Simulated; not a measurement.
# H-SiSi-Cl chair bilayer, AB: dipole of the cell against applied field, fitted and tested on a withheld row

System: H-SiSi-Cl chair bilayer, AB, 2 Cl, 4 Si and 2 H in the cell. Cell as run: a = 3.877, b = 3.877, c = 28.759 Å, angles 90.0, 90.0, 120.0°, 8 atoms. From the study “H-SiSi-Cl chair bilayer (AB) in a perpendicular field”.

Method: plane-wave DFT, PBE-D3(BJ), built-in PAW; response to a field along the normal, atoms held. Semilocal functionals give gaps that are too small, and excitons are not included.

Results; the value marked ? is withheld:

| applied field (V/Å) | dipole of the cell (e·Å) |
| --- | --- |
| -0.3 | -0.0409 |
| -0.1 | 0.0999 |
| 0 | ? |
| 0.1 | 0.2336 |
| 0.5 | 0.4989 |

Choose a law, fit it, and give the withheld dipole of the cell (applied field = 0 V/Å).

**Law.** In a weak field the induced dipole is proportional to the field, so the points should lie on a straight line whose intercept is the permanent dipole. In symbols, p = c0 + c1 F, with dipole of the cell in e·Å.

**Fit.** Least squares on 4 rows: the means are 0.05 for F and 0.197875 for the value; the sums about the means are Sxx = 0.35 and Sxy = 0.235515. So c1 = Sxy/Sxx = 0.6729 and c0 = 0.197875 − c1 × 0.05 = 0.16423.

| applied field (V/Å) | computed | fit | computed − fit |
| --- | --- | --- | --- |
| -0.3 | -0.0409 | -0.03764 | -0.00326 |
| -0.1 | 0.0999 | 0.09694 | 0.00296 |
| 0.1 | 0.2336 | 0.23152 | 0.00208 |
| 0.5 | 0.4989 | 0.50068 | -0.00178 |

The slope, 0.673 e Å²/V, is the response of the cell; times 14.40 eV Å it is a polarisability volume α of 9.69 Å³. Over the cell's area of 13.02 Å², 4πα/A = 9.35 Å, which in a slab model is d (1 − 1/ε).

**Prediction.** At applied field = 0 V/Å the law predicts 0.16423 e·Å. The computed value is 0.1669 e·Å, 0.00267 above the prediction (1.6 % of it). The row lies between fitted rows, so this is an interpolation. The miss is about equal to the rms residual of the fit, 0.00259.

Measured cost of this study's runs, whether or not they are used above (PBE-D3(BJ), Si2HCl, 8 atoms, k-mesh 18×18×1, cutoff 420 eV), all on 2 threads of Arm Neoverse N1, shared host:

| run | runs | wall time |
| --- | --- | --- |
| SCF, bands and DOS | 2 | 2.4 to 2.6 min each |
| SCF and bands | 3 | 68 to 76 s each |

[Hosts, paths, dates, database ids (printed as entryN), source tags and the programs' standing remarks are cut or masked in the printed files.]

[Maps of the electrostatic potential energy from the program leave out the sawtooth potential of an applied field or a dipole correction, so their vacuum need not be flat; planar profiles and work functions include it.]
